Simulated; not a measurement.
# Simulated STM of Sc2CCl2 MXene, 2 layers, AA, part 2 of 4

What would an STM show on Sc2CCl2 MXene, 2 layers, AA at several biases?

Plane-wave DFT, PBE-D3(BJ), built-in PAW (the session's first sound run).

So far. Step 2 (Relaxing the slab): The lattice constant a goes from 3.226 to 3.412 Å.

## (3) Images and spectra

This step: plane-wave DFT, PBE-D3(BJ), built-in PAW; Tersoff-Hamann images.

In the Tersoff-Hamann model the current follows the density of the states between the Fermi level and the bias, at the tip's place. That density is a faint tail, so the mesh is dense, empty bands are added and converged tightly, and narrow windows give the spectrum.

The cell differs from the one that the last finished run ended in (c 61.358 → 31.653 Å).

The input, input.yaml:

```yaml
crystal:
  lattice:
    - [3.4117079454, 0.0, 0.0]
    - [-1.7058539727, 2.954625751, 0.0]
    - [0.0, 0.0, 31.6534941689]
  atoms:
    - { symbol: Cl, position: [0.3333333333, 0.6666666667, 0.2685327552] }
    - { symbol: Sc, position: [0.6666666667, 0.3333333333, 0.3213060294] }
    - { symbol: C, position: [0.0, 0.0, 0.3600274963] }
    - { symbol: Sc, position: [0.3333333333, 0.6666666667, 0.3987525058] }
    - { symbol: Cl, position: [0.6666666667, 0.3333333333, 0.4513252579] }
    - { symbol: Cl, position: [0.3333333333, 0.6666666667, 0.5486747421] }
    - { symbol: Sc, position: [0.6666666667, 0.3333333333, 0.6012474942] }
    - { symbol: C, position: [0.0, 0.0, 0.6399725037] }
    - { symbol: Sc, position: [0.3333333333, 0.6666666667, 0.6786939706] }
    - { symbol: Cl, position: [0.6666666667, 0.3333333333, 0.7314672448] }
kpoints:
  mp_grid: { grid: [24, 24, 1] }
hamiltonian:
  xc: pbe
  dispersion: d3bj
scf:
  occupations: { method: fermi_dirac, width: 0.05 }
  convergence: { dr2_threshold: 1.0e-09 }
  n_extra_bands: 18
efield:
  axis: 3
  dipole_correction: true
  ramp_position: 0.97
  ramp_width: 0.06
output:
  band_densities:
    - { e_range: [-1.0, 0] }
    - { e_range: [-1.5, 0] }
    - { e_range: [-2.5, 0] }
    - { e_range: [0, 1.0] }
    - { e_range: [0, 1.5] }
    - { e_range: [0, 2.5] }
    - { e_range: [-3.0, -2.8] }
    - { e_range: [-2.8, -2.6] }
    - { e_range: [-2.6, -2.4] }
    - { e_range: [-2.4, -2.2] }
    - { e_range: [-2.2, -2.0] }
    - { e_range: [-2.0, -1.8] }
    - { e_range: [-1.8, -1.6] }
    - { e_range: [-1.6, -1.4] }
    - { e_range: [-1.4, -1.2] }
    - { e_range: [-1.2, -1.0] }
    - { e_range: [-1.0, -0.8] }
    - { e_range: [-0.8, -0.6] }
    - { e_range: [-0.6, -0.4] }
    - { e_range: [-0.4, -0.2] }
    - { e_range: [-0.2, 0.0] }
    - { e_range: [0.0, 0.2] }
    - { e_range: [0.2, 0.4] }
    - { e_range: [0.4, 0.6] }
    - { e_range: [0.6, 0.8] }
    - { e_range: [0.8, 1.0] }
    - { e_range: [1.0, 1.2] }
    - { e_range: [1.2, 1.4] }
    - { e_range: [1.4, 1.6] }
    - { e_range: [1.6, 1.8] }
    - { e_range: [1.8, 2.0] }
    - { e_range: [2.0, 2.2] }
    - { e_range: [2.2, 2.4] }
    - { e_range: [2.4, 2.6] }
    - { e_range: [2.6, 2.8] }
    - { e_range: [2.8, 3.0] }
  band_residual_tolerance: 0.0001
  dos: { projected: true, e_range: [-5, 4] }
  write_potential: true
  write_density: true
  volumetric_format: npy
```

Started as:

```
dft run input.yaml --threads 4 --pin off --max-ram 6144MiB --backend cpu --events-out ev --progress --plain --runs-dir out
```

Numbers of over 12 decimals in the logs are rounded to 6 here.

What it wrote:

```text
[...]
Crystal: 10 atoms, lattice volume = 319.077 Å³
Basis set: ecut = 420 eV, 6237 PW (Γ)
Bands: 58, of which v1, the nominal top of the filled ones, is band 40 counted from 1 (39 counted from 0)
Symmetry: 6 space group operations
k-points: 61 of 576 (time reversal used)
[...]
SCF iter   1: F=—  HF=-13381.403208 eV  |F-HF|=—  |Δ(HF+E_count)|=         —  Δρ=2.65e-3  dr2=7.49e-2  ethr=1.77e-3  p=0.000 e·Å  D=1.56e-13 V/Å  ΔV_dip=-0.00 eV  dr2_dipole=2.66e-8  V_vac-E_F(+/−)=6.00/6.00 eV  ⟨swp⟩=6.0  Hψ=14135  notcnv=0  defer=318
efield: sawtooth ramp at fractional position 0.9700 (set: `efield.ramp_position`, or a place that a band, a saddle search or an elastic batch's reference lends), width 0.0600; the density the first Hamiltonian is built on has a dipole p = 0.000 e·Å; the dipole correction subtracts the counter field D = 1.56e-13 V/Å, which shifts the + side's vacuum level by -0.00 eV against the − side's; the planar-averaged density in the ramp window peaks in size at 1.7e-6 e/Å³
[...]
SCF iter   2: F=—  HF=-13381.395756 eV  |F-HF|=—  |Δ(HF+E_count)|=   7.45e-3  Δρ=1.37e-3  dr2=1.22e-2  ethr=9.37e-5  p=-0.000 e·Å  D=-2.59e-5 V/Å  ΔV_dip=0.00 eV  dr2_dipole=7.41e-8  V_vac-E_F(+/−)=5.68/5.68 eV  ⟨swp⟩=2.0  Hψ=5536  notcnv=0  defer=646
[...]
SCF iter  12: F=-13381.394224 eV  HF=-13381.394224 eV  |F-HF|=7.28e-11  |Δ(HF+E_count)|=  1.38e-10  Δρ=1.39e-7  dr2=8.99e-11  ethr=1.25e-12  p=0.000 e·Å  D=3.82e-8 V/Å  ΔV_dip=-0.00 eV  dr2_dipole=1.57e-12  V_vac-E_F(+/−)=5.52/5.52 eV  ⟨swp⟩=16.2  Hψ=15632  notcnv=0
SCF 1 converged in 12 iterations: F = -13381.394224 eV  dr2 = 8.99e-11
[...]
SCF converged after 12 iterations
Free energy (F): -13381.394224 eV
[...]
Internal energy: -13381.394206 eV  (E = F + TS)
E sigma→0 (E₀):  -13381.394215 eV
Entropy (-TS):   -0.000018 eV (-0.002 meV/atom)
Fermi energy:    2.027265 eV
Dipole field:    D = -0.000001 V/Å  (p = -0.000002 e·Å, saw-weighted, corrected)
Work function:   Φ+ = 5.5156 eV   Φ− = 5.5156 eV
Levels:          The Fermi level and band energies are counted from a zero that moves with the ramp; work functions are not
[...]
--- Band table (eV; the first three rows and the last of 61) ---
  k-point 0: bands = [... 36 lower, 1.5840, 1.5840, 1.5958, 1.5958, 4.1058, 4.1058, 4.1091, 4.1091, ... 14 higher]
  k-point 1: bands = [... 36 lower, 1.5237, 1.5291, 1.5678, 1.5798, 4.0752, 4.0791, 4.1354, 4.1393, ... 14 higher]
  k-point 2: bands = [... 36 lower, 1.3508, 1.3674, 1.5247, 1.5367, 3.9727, 3.9790, 4.2205, 4.2256, ... 14 higher]
  k-point 60: bands = [... 36 lower, 0.0949, 0.0949, 1.0137, 1.0214, 4.5619, 4.6355, 4.9149, 4.9149, ... 14 higher]
--- Band densities, each state counted as filled ---
  window                                       electrons  max residual (eV)  cut levels
  e_range: [-1, 0]                              2.701389             2.9e-6           0
  e_range: [-1.5, 0]                            8.451389             4.0e-6           0
  e_range: [-2.5, 0]                           12.000000             4.0e-6           0
  e_range: [0, 1]                               1.020833             3.0e-5           0
  e_range: [0, 1.5]                             2.270833             3.0e-5           0
  e_range: [0, 2.5]                             5.729167             3.0e-5           0
  e_range: [-3, -2.8]                           1.347222             2.6e-6           0
  e_range: [-2.8, -2.6]                         0.305556             2.4e-6           0
  e_range: [-2.6, -2.4]                         0.000000                  -           0
  e_range: [-2.4, -2.2]                         0.333333             4.0e-6           0
  e_range: [-2.2, -2]                           1.479167             4.0e-6           0
  e_range: [-2, -1.8]                           0.736111             3.5e-6           0
  e_range: [-1.8, -1.6]                         0.666667             3.3e-6           0
  e_range: [-1.6, -1.4]                         0.795139             3.2e-6           0
  e_range: [-1.4, -1.2]                         2.461806             4.0e-6           0
  e_range: [-1.2, -1]                           2.826389             3.9e-6           0
  e_range: [-1, -0.8]                           0.958333             2.9e-6           0
  e_range: [-0.8, -0.6]                         1.437500             2.7e-6           0
  e_range: [-0.6, -0.4]                         0.305556             2.5e-6           0
  e_range: [-0.4, -0.2]                         0.000000                  -           0
  e_range: [-0.2, 0]                            0.000000                  -           0
  e_range: [0, 0.2]                             0.000000                  -           0
  e_range: [0.2, 0.4]                           0.010417             7.9e-6           0
  e_range: [0.4, 0.6]                           0.281250             3.0e-5           0
  e_range: [0.6, 0.8]                           0.395833             2.6e-5           0
  e_range: [0.8, 1]                             0.333333             1.6e-5           0
  e_range: [1, 1.2]                             0.500000             1.4e-5           0
  e_range: [1.2, 1.4]                           0.500000             2.6e-5           0
  e_range: [1.4, 1.6]                           0.541667             2.7e-5           0
  e_range: [1.6, 1.8]                           0.729167             2.4e-5           0
  e_range: [1.8, 2]                             0.229167             2.4e-5           0
  e_range: [2, 2.2]                             0.993056             2.2e-5           0
  e_range: [2.2, 2.4]                           0.631944             2.4e-5           0
  e_range: [2.4, 2.6]                           0.923611             2.1e-5           0
  e_range: [2.6, 2.8]                           0.694444             1.6e-5           0
  e_range: [2.8, 3]                             0.673611             2.5e-5           0
```

Elapsed: 37 s, on 4 threads of Arm Neoverse V2, shared host; peak memory 1.5 GiB.

This step gave:

```yaml
dipole_along_the_normal: -2.29e-6 e·Å
decay_constant_at_minus_1_v: 1.302 Å⁻¹
decay_constant_at_minus_1p5_v: 1.365 Å⁻¹
decay_constant_at_minus_2p5_v: 1.408 Å⁻¹
decay_constant_at_plus_1_v: 1.366 Å⁻¹
decay_constant_at_plus_1p5_v: 1.254 Å⁻¹
decay_constant_at_plus_2p5_v: 1.057 Å⁻¹
```

Tip height over the top atom over a1 and a2. Constant current at the density 3.471e-05 e/Å^3, sample bias +1.5 V.

Values in Å, 12 rows by 16 columns, each cell a mean:
```
2.40 2.40 2.40 2.40 2.41 2.42 2.43 2.43 2.43 2.42 2.42 2.41 2.40 2.40 2.40 2.40
2.42 2.40 2.37 2.35 2.32 2.31 2.30 2.30 2.31 2.32 2.34 2.36 2.39 2.41 2.43 2.43
2.44 2.40 2.34 2.29 2.23 2.20 2.18 2.19 2.23 2.28 2.35 2.40 2.44 2.47 2.48 2.47
2.47 2.41 2.32 2.24 2.16 2.13 2.14 2.19 2.27 2.35 2.43 2.48 2.53 2.54 2.54 2.52
2.49 2.42 2.31 2.23 2.15 2.14 2.20 2.28 2.39 2.46 2.54 2.58 2.61 2.61 2.59 2.56
2.50 2.42 2.31 2.24 2.20 2.23 2.32 2.41 2.51 2.57 2.63 2.65 2.67 2.66 2.62 2.58
2.49 2.42 2.32 2.28 2.29 2.35 2.44 2.52 2.60 2.65 2.69 2.70 2.70 2.68 2.63 2.58
2.48 2.41 2.35 2.34 2.38 2.45 2.54 2.60 2.66 2.69 2.72 2.72 2.70 2.67 2.62 2.56
2.45 2.40 2.38 2.40 2.46 2.52 2.59 2.64 2.68 2.71 2.71 2.71 2.68 2.64 2.58 2.52
2.42 2.40 2.41 2.44 2.50 2.55 2.61 2.64 2.67 2.68 2.68 2.66 2.63 2.59 2.53 2.48
2.41 2.40 2.42 2.45 2.50 2.54 2.58 2.61 2.62 2.63 2.61 2.59 2.56 2.52 2.47 2.43
2.40 2.40 2.42 2.44 2.47 2.50 2.52 2.54 2.54 2.54 2.52 2.50 2.47 2.45 2.42 2.41
```
Columns: a1 from 0 to 0.958; rows upwards: a2 from 0 to 0.958.

Tip height over the top atom over a1 and a2. Constant current at the density 8.123e-07 e/Å^3, sample bias +1.5 V.

Values in Å, 12 rows by 16 columns, each cell a mean:
```
4.01 4.01 4.00 3.99 3.98 3.97 3.97 3.96 3.96 3.97 3.98 3.99 4.00 4.00 4.01 4.01
4.01 4.00 3.98 3.96 3.94 3.93 3.92 3.92 3.93 3.94 3.96 3.98 3.99 4.01 4.01 4.01
4.00 3.98 3.96 3.93 3.91 3.89 3.88 3.89 3.91 3.93 3.96 3.98 4.00 4.01 4.02 4.02
3.99 3.97 3.94 3.91 3.88 3.87 3.87 3.89 3.92 3.95 3.98 4.00 4.02 4.03 4.03 4.02
3.99 3.96 3.92 3.90 3.88 3.87 3.89 3.91 3.95 3.98 4.01 4.03 4.04 4.04 4.03 4.02
3.99 3.96 3.92 3.91 3.90 3.90 3.93 3.96 3.99 4.02 4.04 4.05 4.06 4.06 4.04 4.02
3.99 3.96 3.94 3.93 3.93 3.95 3.97 4.00 4.03 4.05 4.07 4.07 4.07 4.06 4.04 4.02
3.99 3.98 3.96 3.96 3.97 3.99 4.01 4.03 4.06 4.07 4.08 4.08 4.07 4.06 4.04 4.02
4.00 3.99 3.99 3.99 4.00 4.02 4.04 4.05 4.07 4.07 4.08 4.07 4.07 4.05 4.03 4.02
4.01 4.00 4.00 4.01 4.02 4.03 4.04 4.05 4.06 4.06 4.06 4.06 4.05 4.04 4.03 4.02
4.01 4.01 4.01 4.02 4.02 4.03 4.03 4.04 4.04 4.04 4.04 4.03 4.03 4.02 4.02 4.01
4.01 4.01 4.01 4.01 4.01 4.01 4.01 4.01 4.01 4.01 4.01 4.01 4.01 4.01 4.01 4.01
```
Columns: a1 from 0 to 0.958; rows upwards: a2 from 0 to 0.958.

Tip height over the top atom over a1 and a2. Constant current at the density 4.705e-06 e/Å^3, sample bias +2.5 V.

Values in Å, 12 rows by 16 columns, each cell a mean:
```
4.00 4.00 3.99 3.99 3.99 3.99 3.98 3.98 3.98 3.98 3.99 3.99 3.99 4.00 4.00 4.00
4.00 3.99 3.99 3.98 3.97 3.96 3.96 3.96 3.96 3.97 3.98 3.98 3.99 4.00 4.00 4.00
4.00 3.99 3.98 3.96 3.95 3.94 3.94 3.94 3.95 3.96 3.98 3.99 4.00 4.00 4.01 4.00
4.00 3.98 3.97 3.95 3.94 3.93 3.94 3.94 3.96 3.97 3.99 4.00 4.01 4.02 4.01 4.01
4.00 3.98 3.96 3.95 3.94 3.94 3.94 3.96 3.97 3.99 4.01 4.02 4.03 4.03 4.02 4.01
4.00 3.98 3.96 3.95 3.95 3.95 3.96 3.98 4.00 4.01 4.03 4.04 4.04 4.04 4.03 4.02
4.00 3.98 3.97 3.96 3.96 3.97 3.99 4.00 4.02 4.03 4.04 4.05 4.05 4.04 4.03 4.02
4.00 3.99 3.98 3.98 3.98 3.99 4.01 4.02 4.04 4.05 4.05 4.05 4.05 4.04 4.03 4.01
4.00 3.99 3.99 3.99 4.00 4.01 4.02 4.03 4.04 4.05 4.05 4.05 4.04 4.03 4.02 4.01
4.00 4.00 4.00 4.00 4.01 4.02 4.03 4.03 4.04 4.04 4.04 4.04 4.03 4.02 4.01 4.01
4.00 4.00 4.00 4.00 4.01 4.01 4.02 4.02 4.03 4.03 4.03 4.02 4.02 4.01 4.01 4.00
4.00 4.00 4.00 4.00 4.00 4.00 4.01 4.01 4.01 4.01 4.01 4.00 4.00 4.00 4.00 4.00
```
Columns: a1 from 0 to 0.958; rows upwards: a2 from 0 to 0.958.

Tip height over the top atom over a1 and a2. Constant current at the density 1.503e-06 e/Å^3, sample bias -2.5 V.

Values in Å, 12 rows by 16 columns, each cell a mean:
```
3.96 3.96 3.96 3.97 3.98 3.98 3.99 3.99 3.99 3.98 3.98 3.97 3.97 3.96 3.96 3.96
3.97 3.96 3.96 3.96 3.96 3.96 3.96 3.96 3.96 3.96 3.96 3.96 3.96 3.97 3.97 3.97
3.98 3.97 3.96 3.95 3.94 3.94 3.93 3.94 3.94 3.95 3.96 3.97 3.98 3.99 3.99 3.99
3.99 3.98 3.96 3.94 3.93 3.92 3.93 3.93 3.95 3.97 3.98 4.00 4.01 4.01 4.01 4.01
4.00 3.98 3.96 3.94 3.93 3.93 3.94 3.95 3.98 4.00 4.02 4.03 4.04 4.04 4.03 4.02
4.01 3.98 3.96 3.94 3.94 3.94 3.96 3.98 4.01 4.03 4.05 4.06 4.06 4.06 4.05 4.03
4.01 3.98 3.96 3.95 3.95 3.97 3.99 4.01 4.04 4.06 4.07 4.08 4.08 4.07 4.05 4.03
4.00 3.98 3.96 3.96 3.97 3.99 4.02 4.04 4.06 4.08 4.09 4.09 4.08 4.07 4.05 4.03
3.98 3.97 3.96 3.97 3.99 4.01 4.03 4.05 4.07 4.08 4.09 4.08 4.07 4.06 4.03 4.01
3.97 3.96 3.96 3.98 4.00 4.02 4.04 4.05 4.07 4.07 4.07 4.06 4.05 4.03 4.01 3.99
3.96 3.96 3.97 3.98 4.00 4.01 4.03 4.04 4.05 4.05 4.05 4.04 4.02 4.00 3.98 3.97
3.95 3.96 3.97 3.98 3.99 4.00 4.01 4.02 4.02 4.02 4.01 4.00 3.99 3.98 3.96 3.96
```
Columns: a1 from 0 to 0.958; rows upwards: a2 from 0 to 0.958.

Density over a1 and a2. Constant height 4 Å over the top atom, sample bias -2.5 V.

Values in units of 1e-6 e/Å³, 12 rows by 16 columns, each cell a mean:
```
1.3 1.3 1.4 1.4 1.4 1.4 1.4 1.5 1.5 1.4 1.4 1.4 1.4 1.4 1.3 1.3
1.4 1.4 1.4 1.4 1.3 1.3 1.3 1.3 1.3 1.3 1.4 1.4 1.4 1.4 1.4 1.4
1.4 1.4 1.4 1.3 1.3 1.3 1.3 1.3 1.3 1.3 1.4 1.4 1.4 1.4 1.5 1.4
1.5 1.4 1.3 1.3 1.2 1.2 1.2 1.3 1.3 1.4 1.4 1.5 1.5 1.6 1.6 1.5
1.5 1.4 1.3 1.3 1.2 1.2 1.3 1.3 1.4 1.5 1.6 1.6 1.7 1.7 1.7 1.6
1.5 1.4 1.3 1.3 1.3 1.3 1.4 1.4 1.5 1.6 1.7 1.8 1.8 1.8 1.7 1.7
1.5 1.4 1.3 1.3 1.3 1.4 1.5 1.6 1.7 1.8 1.9 1.9 1.9 1.9 1.8 1.7
1.5 1.4 1.4 1.3 1.4 1.5 1.6 1.7 1.8 1.9 2.0 2.0 1.9 1.8 1.7 1.6
1.4 1.4 1.4 1.4 1.4 1.5 1.7 1.8 1.9 1.9 1.9 1.9 1.9 1.8 1.6 1.5
1.4 1.4 1.4 1.4 1.5 1.6 1.7 1.8 1.8 1.9 1.9 1.8 1.7 1.6 1.5 1.5
1.3 1.3 1.4 1.4 1.5 1.6 1.6 1.7 1.7 1.7 1.7 1.7 1.6 1.5 1.4 1.4
1.3 1.3 1.4 1.4 1.5 1.5 1.6 1.6 1.6 1.6 1.6 1.5 1.5 1.4 1.4 1.3
```
Columns: a1 from 0 to 0.958; rows upwards: a2 from 0 to 0.958.

The local density of states 4 A over the top atom by energy, zero at the Fermi level of the run, which the smearing sets inside the gap; values in e/(Å³ eV):

```tsv
energy (eV)	mean over the cell	over Cl (atom 10)	over Sc (atom 9)
-2.90	4.1e-8	4.0e-8	3.1e-8
-2.70	5.4e-9	4.2e-9	4.5e-9
-2.50	0	0	0
-2.30	9.6e-8	2.0e-7	2.7e-9
-2.10	3.3e-7	7.3e-7	6.1e-8
-1.90	3.2e-7	5.7e-7	1.7e-7
-1.70	4.5e-7	6.5e-7	3.5e-7
-1.50	1.1e-6	1.2e-6	9.7e-7
-1.30	4.3e-6	5.4e-6	3.7e-6
-1.10	5.5e-7	6.2e-7	4.5e-7
-0.90	2.7e-7	2.8e-7	2.6e-7
-0.70	1.5e-7	1.5e-7	1.4e-7
-0.50	1.7e-8	1.7e-8	1.7e-8
-0.30	0	0	0
-0.10	0	0	0
0.10	0	0	0
0.30	4.3e-9	7.9e-9	2.7e-10
0.50	1.5e-7	2.5e-7	4.1e-8
0.70	3.5e-7	4.9e-7	1.8e-7
0.90	4.7e-7	6.0e-7	3.3e-7
1.10	9.4e-7	1.2e-6	6.9e-7
1.30	1.3e-6	1.6e-6	1.1e-6
1.50	2.3e-6	2.6e-6	2.0e-6
1.70	3.4e-6	3.8e-6	2.9e-6
1.90	8.9e-7	1.0e-6	8.0e-7
2.10	1.9e-6	2.3e-6	1.5e-6
2.30	5.5e-6	5.9e-6	5.2e-6
2.50	1.2e-5	1.3e-5	1.1e-5
2.70	1.3e-5	1.4e-5	1.2e-5
2.90	1.2e-5	1.3e-5	1.2e-5
```

States from -1.5 to 0 eV. The planar mean of the window's density by height over the top atom:

```tsv
height over the top atom (Å)	planar mean of the window's density (e/Å³)
1.50	0.00107
1.75	5.4e-4
2.00	2.7e-4
2.25	1.4e-4
2.50	7.1e-5
2.75	3.6e-5
3.00	1.9e-5
3.25	9.4e-6
3.50	4.8e-6
3.75	2.4e-6
4.00	1.2e-6
4.25	6.2e-7
4.50	3.1e-7
4.75	1.6e-7
5.00	7.9e-8
5.25	4.0e-8
5.50	2.0e-8
5.75	1.0e-8
6.00	5.1e-9
6.25	2.6e-9
6.50	1.3e-9
6.75	6.6e-10
7.00	3.3e-10
```

Projected DOS per atom over height of the atomic layer and energy from the Fermi level. Layers: Cl Sc C Sc Cl Cl Sc C Sc Cl from below.

Ten even steps from '_' (0.00 states/eV) to '@' (4.17 states/eV), each cell a mean:
```
__@@__@@____@@__@@__
__++__++____++__++__
__..__..____..__..__
__::__::____::__::__
__..__..____..__..__
__..__..____..__..__
__..__..____..__..__
__..__..____..__..__
____________________
____________________
____________________
__..--..____..--..__
__::%%::____::%%::__
____::________::____
____--________--____
____________________
..______....______..
++______====______++
--______====______--
%%..____****____..%%
==______====______==
--______----______--
```
Columns: height of the atomic layer (Å) from 8.5 to 23.2 (not evenly spaced); rows upwards: energy from the Fermi level (eV) from -4.97 to 3.92.

Band density in the ca plane at fractional y = 0.333, with atoms of Sc and Cl within 0.2 Å of it.

Values in units of 1e-2 Å⁻³, 5 rows by 16 columns, each cell a mean:
```
0.0 0.0 0.0 0.0 0.0 0.0 0.0 0.1 2.3 3.2 2.5 0.5 0.4 0.8 0.0 0.1
0.0 0.0 0.0 0.0 0.0 0.0 0.0 0.1 5.1 3.7 0.6 0.2 0.4 0.5 0.0 0.0
0.0 0.0 0.0 0.0 0.0 0.0 0.0 0.1 2.5 3.2 2.3 0.5 0.5 0.8 0.0 0.1
0.0 0.0 0.0 0.0 0.0 0.0 0.1 0.3 0.3 3.5 6.4 1.3 0.2 0.1 0.0 0.2
0.0 0.0 0.0 0.0 0.0 0.0 0.1 0.4 0.3 3.6 6.7 1.4 0.2 0.1 0.0 0.2
```
Columns run along c (16.0 Å, from fractional 0.04 to 0.55 of the cell), rows up along a (3.4 Å). Atoms in or near the plane, at fractional coordinates: Sc at (0.32, 0.67), Cl at (0.45, 0.67).

Band density in the ca plane at fractional y = 0.333, with atoms of Sc and Cl within 0.2 Å of it.

Ten steps, logarithmic in the rise over the least value, from '0' (0.00 Å⁻³) to '9' (0.29 Å⁻³), each cell a mean:
```
76643234432100112235667776653224443200000000
55432355554210012247986655542245554310000000
44322564565210012358998654431365365310000000
54422465564210012358997655431355565310000000
66542345543100112246776666543235554210000000
77653223321101122223567777764222332100000000
88764211110001233223577888875311110000000000
88864211100001233223578888875321100000000000
87764222211001222223567888765312221000000000
```
Columns run along c (16.0 Å, from fractional 0.37 to 0.87 of the cell), rows up along a (3.4 Å). Atoms in or near the plane, at fractional coordinates: Cl at (0.45, 0.67), Sc at (0.60, 0.67), Cl at (0.73, 0.67).

Band density in the ca plane at fractional y = 0.333, with atoms of Sc and Cl within 0.2 Å of it.

Values in Å⁻³, 5 rows by 16 columns, each cell a mean:
```
0.10 0.02 0.04 0.03 0.00 0.00 0.02 0.12 0.12 0.09 0.01 0.04 0.03 0.00 0.00 0.00
0.06 0.01 0.06 0.08 0.01 0.00 0.03 0.32 0.09 0.05 0.02 0.06 0.08 0.00 0.00 0.00
0.09 0.02 0.04 0.04 0.00 0.00 0.02 0.13 0.11 0.08 0.01 0.04 0.03 0.00 0.00 0.00
0.18 0.04 0.01 0.00 0.00 0.01 0.01 0.05 0.20 0.16 0.03 0.01 0.00 0.00 0.00 0.00
0.18 0.04 0.01 0.00 0.00 0.01 0.01 0.05 0.20 0.17 0.03 0.01 0.00 0.00 0.00 0.00
```
Columns run along c (16.0 Å, from fractional 0.37 to 0.87 of the cell), rows up along a (3.4 Å). Atoms in or near the plane, at fractional coordinates: Cl at (0.45, 0.67), Sc at (0.60, 0.67), Cl at (0.73, 0.67).

Over the biases and setpoints the corrugation runs from 0.030 to 0.66 Å.

[end of part 2 of 4]

[Logs are printed without paths, hosts, clocks, repeated set-up lines and the standing remarks that a program may print on its own settings, such as how far it seeks lower states.]

[Hosts, paths, dates, database ids (printed as entryN), source tags and the programs' standing remarks are cut or masked in the printed files.]
